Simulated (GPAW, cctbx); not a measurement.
# Bonding in CsCdCl3 as X-rays see it

Question: by how much does bonding change the X-ray structure factors of CsCdCl3, how firmly does DFT give the change, and what does a routine refinement make of it?

The structure was built from the perovskite structure type, with a starting volume within about 10 % of a database entry's, and then relaxed; it need not be the stable form. All numbers below are calculated.

## Step 1: Find the equilibrium geometry

The density hangs on the geometry, so cell and atoms are relaxed first, with the symmetry held. The cutoff is set higher than for the density because stress converges slowly with plane waves.

Settings: GPAW 26.7.0, PBE, 570 eV, 3×3×3 k-points, Fermi–Dirac width 0.05 eV, BFGS to 0.03 eV/Å.

```text
cell
1.0
     5.375426288    0.000000000    0.000000000
     0.000000000    5.375426288    0.000000000
     0.000000000    0.000000000    5.375426288
Cs Cd Cl
1 1 3
Direct
0.000000000 0.000000000 0.000000000
0.500000000 0.500000000 0.500000000
0.000000000 0.500000000 0.500000000
0.500000000 0.000000000 0.500000000
0.500000000 0.500000000 0.000000000
```

```console
$ OMP_NUM_THREADS=1 mpirun -n 4 gpaw python run.py > gpaw.log
```

```text
BFGS:    0      -14.603079        0.176255
BFGS:    1      -14.604119        0.168495
BFGS:    2      -14.614246        0.008534
cell  5.3143 5.3143 5.3143  90.00 90.00 90.00
volume 150.084 A^3, largest force 0.000 eV/A, largest stress 0.05 GPa
```

After 2 steps the volume has changed by -3.4 % and the energy by -0.011 eV; the largest stress left is 0.05 GPa. It took 14 s on 4 cores of AMD EPYC 7B13 (Zen 3) (shared host), peak memory 0.92 GiB.

Relaxed structure: Pm-3m (no. 221), a = 5.3143 Å, b = 5.3143 Å, c = 5.3143 Å, α = 90.00°, β = 90.00°, γ = 90.00°.

```
atom  mult.    x    y    z
 Cs1      1    0    0    0
 Cd1      1  1/2  1/2  1/2
 Cl1      3    0  1/2  1/2
```

## Step 2: The all-electron density

X-rays see the whole electron density, so the PAW density is rebuilt with its core regions. Subtracting spherical free atoms from the same code cancels the cores and leaves the deformation density Δρ, the part due to bonding.

Settings: PBE, 450 eV, 4×4×4 k-points, Fermi–Dirac width 0.05 eV; primitive cell of 5 atoms.

```console
$ OMP_NUM_THREADS=1 mpirun -n 4 gpaw python run.py > gpaw.log
```

```text
|iter:   1|       0s |  -15.547428 | -0.70 |       |
|iter:   2|       1s |  -15.357356 | -2.10 | -1.23 |
|iter:   3|       1s |  -14.537512 | -1.08 | -1.27 |
...
|iter:   7|       3s |  -14.534172c| -6.18 | -3.50 |
|iter:   8|       3s |  -14.534173c| -7.39 | -4.13c|
|iter:   9|       4s |  -14.534173c| -7.52c| -4.76c|
```

```text
grid (54, 54, 54)  electrons 154.000  moved by bonding 0.981 e
deformation density beyond 0.5 A of the nuclei: max 0.119, min -0.084 e/A^3
atom        x       y       z   Voronoi charge  moment
Cs1    0.0000  0.0000  0.0000      0.147       0.00
Cd2    0.5000  0.5000  0.5000      0.540       0.00
Cl3    0.0000  0.5000  0.5000     -0.229       0.00
Cl4    0.5000  0.0000  0.5000     -0.229       0.00
Cl5    0.5000  0.5000  0.0000     -0.229       0.00
mean inner potential of superposed free atoms 12.507 V
total magnetic moment 0.000 muB
```

Deformation density in a plane through the shortest contact of the Cd atom at the origin, in 0.01 e/Å³ (clipped at ±99); x from -1.6 to 4.3 Å, y from 2.4 down to -2.4 Å:

```text
  0   2   5   1   .   .   5   2   0   0  -1  -1  -1   0   1   3
  0   1   2   2  -3   1   3   1   0   0  -1  -1  -1   0   0   2
  0   0   1   3   4   3   1   0   0   0   0   0   0   0   0   0
  0  -1  -2  -2  -1  -2  -2  -1   0   1   2   2   2   1  -1  -2
  1  -2  -5  -8  -6  -7  -6  -3   1   2   4   6   4   2   0  -3
  3  -2  -7   4   .   6  -7  -3   2   2  -1   .  -1   3   2  -4
  4  -1  -6   .   .   .  -3  -3   3   0   .   .   .   2   3  -4
  3  -2  -7   4   .   6  -7  -3   2   2  -1   .  -1   3   2  -4
  1  -2  -5  -8  -6  -7  -6  -3   1   2   4   6   4   2   0  -3
  0  -1  -2  -2  -1  -2  -2  -1   0   1   2   2   2   1  -1  -2
  0   0   1   3   4   3   1   0   0   0   0   0   0   0   0   0
  0   1   2   2  -3   1   3   1   0   0  -1  -1  -1   0   0   2
  0   2   5   1   .   .   5   2   0   0  -1  -1  -1   0   1   3
```

Atoms in or within 0.15 Å of the plane: Cd (0.0, 0.0), Cl (2.7, 0.0) Å. Dots mark points within about 0.45 Å of a nucleus; large values next to them are atomic features.

Cl gains most (-0.23 e) and Cd loses most (+0.54 e); Cl is the most electronegative element, but the order of the others doesn't follow electronegativity. Such charges fall far short of formal ones, since overlapping free atoms already put density on their neighbours. Along the shortest contact from the Cd atom at the map's origin, Cd–Cl at 2.66 Å, Δρ is +0.01 e/Å³ at the midpoint; the highest value on the line, +0.13, lies at the edge of the range, 0.5 Å from Cd, and is an atomic rather than a bond feature: little piles up between the atoms. Point values carry grid noise of about 0.01 e/Å³. The run needed 9 iterations, 9.5 s.

## Step 3: Structure factors

The Fourier components of Δρ, added to those of the free atoms, give the static X-ray structure factors; the Mott–Bethe relation turns them into the Fourier components V of the potential that fast electrons feel.

```text
static structure factors of the conventional cell: F in electrons, V (Mott-Bethe) in volts
   h  k  l      d  |F| table  |F| free   |F| DFT   change   |V| free  |V| DFT  change %
   0  1  0  5.3143     9.557     9.541     9.423   -0.118     0.396    0.498     25.8
   0  1  1  3.7578    77.203    77.241    76.847   -0.394     3.777    3.947      4.5
   1  1  1  3.0682    44.756    44.805    45.343    0.538     3.794    3.639     -4.1
   0  2  0  2.6571   121.385   121.410   121.644    0.234     7.027    6.977     -0.7
   0  2  1  2.3766     6.797     6.739     6.812    0.073     0.563    0.550     -2.2
   1  2  1  2.1696    67.909    67.865    67.947    0.081     2.607    2.595     -0.4
   0  2  2  1.8789   105.634   105.677   105.643   -0.034     5.210    5.213      0.1
   1  2  2  1.7714     5.273     5.208     5.258    0.049     0.459    0.454     -1.0
   0  3  0  1.7714     5.273     5.208     5.256    0.047     0.459    0.455     -1.0
   0  3  1  1.6805    61.786    61.744    61.861    0.117     2.092    2.082     -0.5
   1  3  1  1.6023    32.745    32.866    32.640   -0.226     1.971    1.988      0.9
   2  2  2  1.5341    95.903    95.931    95.867   -0.064     4.174    4.178      0.1
   0  3  2  1.4739     4.235     4.213     4.241    0.029     0.384    0.382     -0.5
   1  3  2  1.4203    57.233    57.195    57.277    0.082     1.775    1.770     -0.3
```

The largest X-ray change is +0.54 e on 111, 1.2 % of |F|. For electrons V goes as (Z − F)/g², so a change of F counts against Z − F, which is small at low angle and wherever the atoms' terms cancel: |V| of 010 moves by +25.8 % (0.40 to 0.50 V) against -1.2 % in |F|. The tabulated Hartree–Fock atoms differ from the free DFT atoms by up to 0.12 e, so the choice of reference atom matters too.

## Step 4: The functional ladder

The same geometry is run with other functionals, to see whether the bonding signal is larger than the spread between approximations. Free atoms are LDA for LDA and PBE otherwise; meta-GGAs and hybrids keep PBE cores. Any other changed setting is in the row's label.

```
   run  ΔF 111 (e)  ΔF 011 (e)  ΔF 020 (e)  q(Cl) (e)  moved (e)   time
   PBE      +0.538      -0.394      +0.234     -0.229      0.981  9.5 s
   LDA      +0.470      -0.382      +0.161     -0.216      0.881  8.8 s
r2SCAN      +0.533      -0.423      +0.242     -0.251      1.102   47 s
```

At the base's settings ΔF(111) spans +0.470 to +0.538 e, a spread of 13 % of the PBE value; over the three listed reflections the spread is at most 35 %, so the sign holds and the size hangs on the functional. Times are from shared hosts.

## Step 5: What a spherical-atom refinement makes of it

Routine crystallography fits spherical atoms. To see the bias, intensities are simulated from tabulated atoms plus the DFT change ΔF, so that bonding alone can misfit (6930 reflections of the full sphere, merged to the counts below, to 0.45 Å, 0.5 % proportional noise plus counting noise, assumed isotropic U as listed, Δρ smeared by the mean U) and refined with cctbx over different ranges.

| range | data | R1 | GooF | U Cs1 (true 0.0031) | U Cd1 (true 0.0033) | U Cl1 (true 0.0047) | largest shift (Å) | Δρ max, min (e/Å³) |
| --- | --- | --- | --- | --- | --- | --- | --- | --- |
| all data | 219 | 0.0022 | 1.14 | 0.0031 | 0.0033 | 0.0047 | 0.0000 | 0.17, -0.23 |
| low resolution, d > 0.84 | 45 | 0.0024 | 1.72 | 0.0031 | 0.0032 | 0.0048 | 0.0000 | 0.06, -0.08 |
| high order, d < 0.75 | 159 | 0.0022 | 0.90 | 0.0031 | 0.0033 | 0.0047 | 0.0000 | 0.15, -0.14 |
| occupancies free, d > 0.7 | 71 | 0.0021 | 1.41 | 0.0030 | 0.0034 | 0.0047 | 0.0000 | 0.07, -0.08 |

With all data GooF is 1.14, diluted by the many high-angle data; the misfit shows at low resolution; the top residual peak lies 0.45 Å from Cd and 2.21 Å from Cl. No U is off by more than 3 s.u. at low resolution. Symmetry fixes every coordinate, so the shifts are zero by construction. With Cs1 held at 1 and the scale free, the other occupancies refine to Cd1 1.004(0.001) and Cl1 0.999(0.002), on sites that are all full: they absorb part of the misfit, and only ratios to the fixed site mean anything.

## Step 6: Answer

Bonding moves 0.98 e in the primitive cell of CsCdCl3 and changes the structure factors of the conventional cell in the table above by at most 0.54 e (111, 1.2 %), and among reflections above 2 % of the strongest by up to 1.2 % (010). The shortest bond, Cd–Cl, has Δρ = +0.01 e/Å³ at its midpoint. At the base's settings ΔF(111) spans +0.470 to +0.538 e, a spread of 13 % of the PBE value; over the three listed reflections the spread is at most 35 %, so the sign holds and the size hangs on the functional. With all data GooF is 1.14, diluted by the many high-angle data. Limits: static density, frozen cores, no spin–orbit coupling.

[Outputs are excerpts: Python notices, other lines and further rows are left out; steps that failed or that the build refused (PBEsol, TPSS) are not shown.]

[Logs are printed without paths, hosts, clocks, repeated set-up lines and the standing remarks that a program may print on its own settings, such as how far it seeks lower states.]
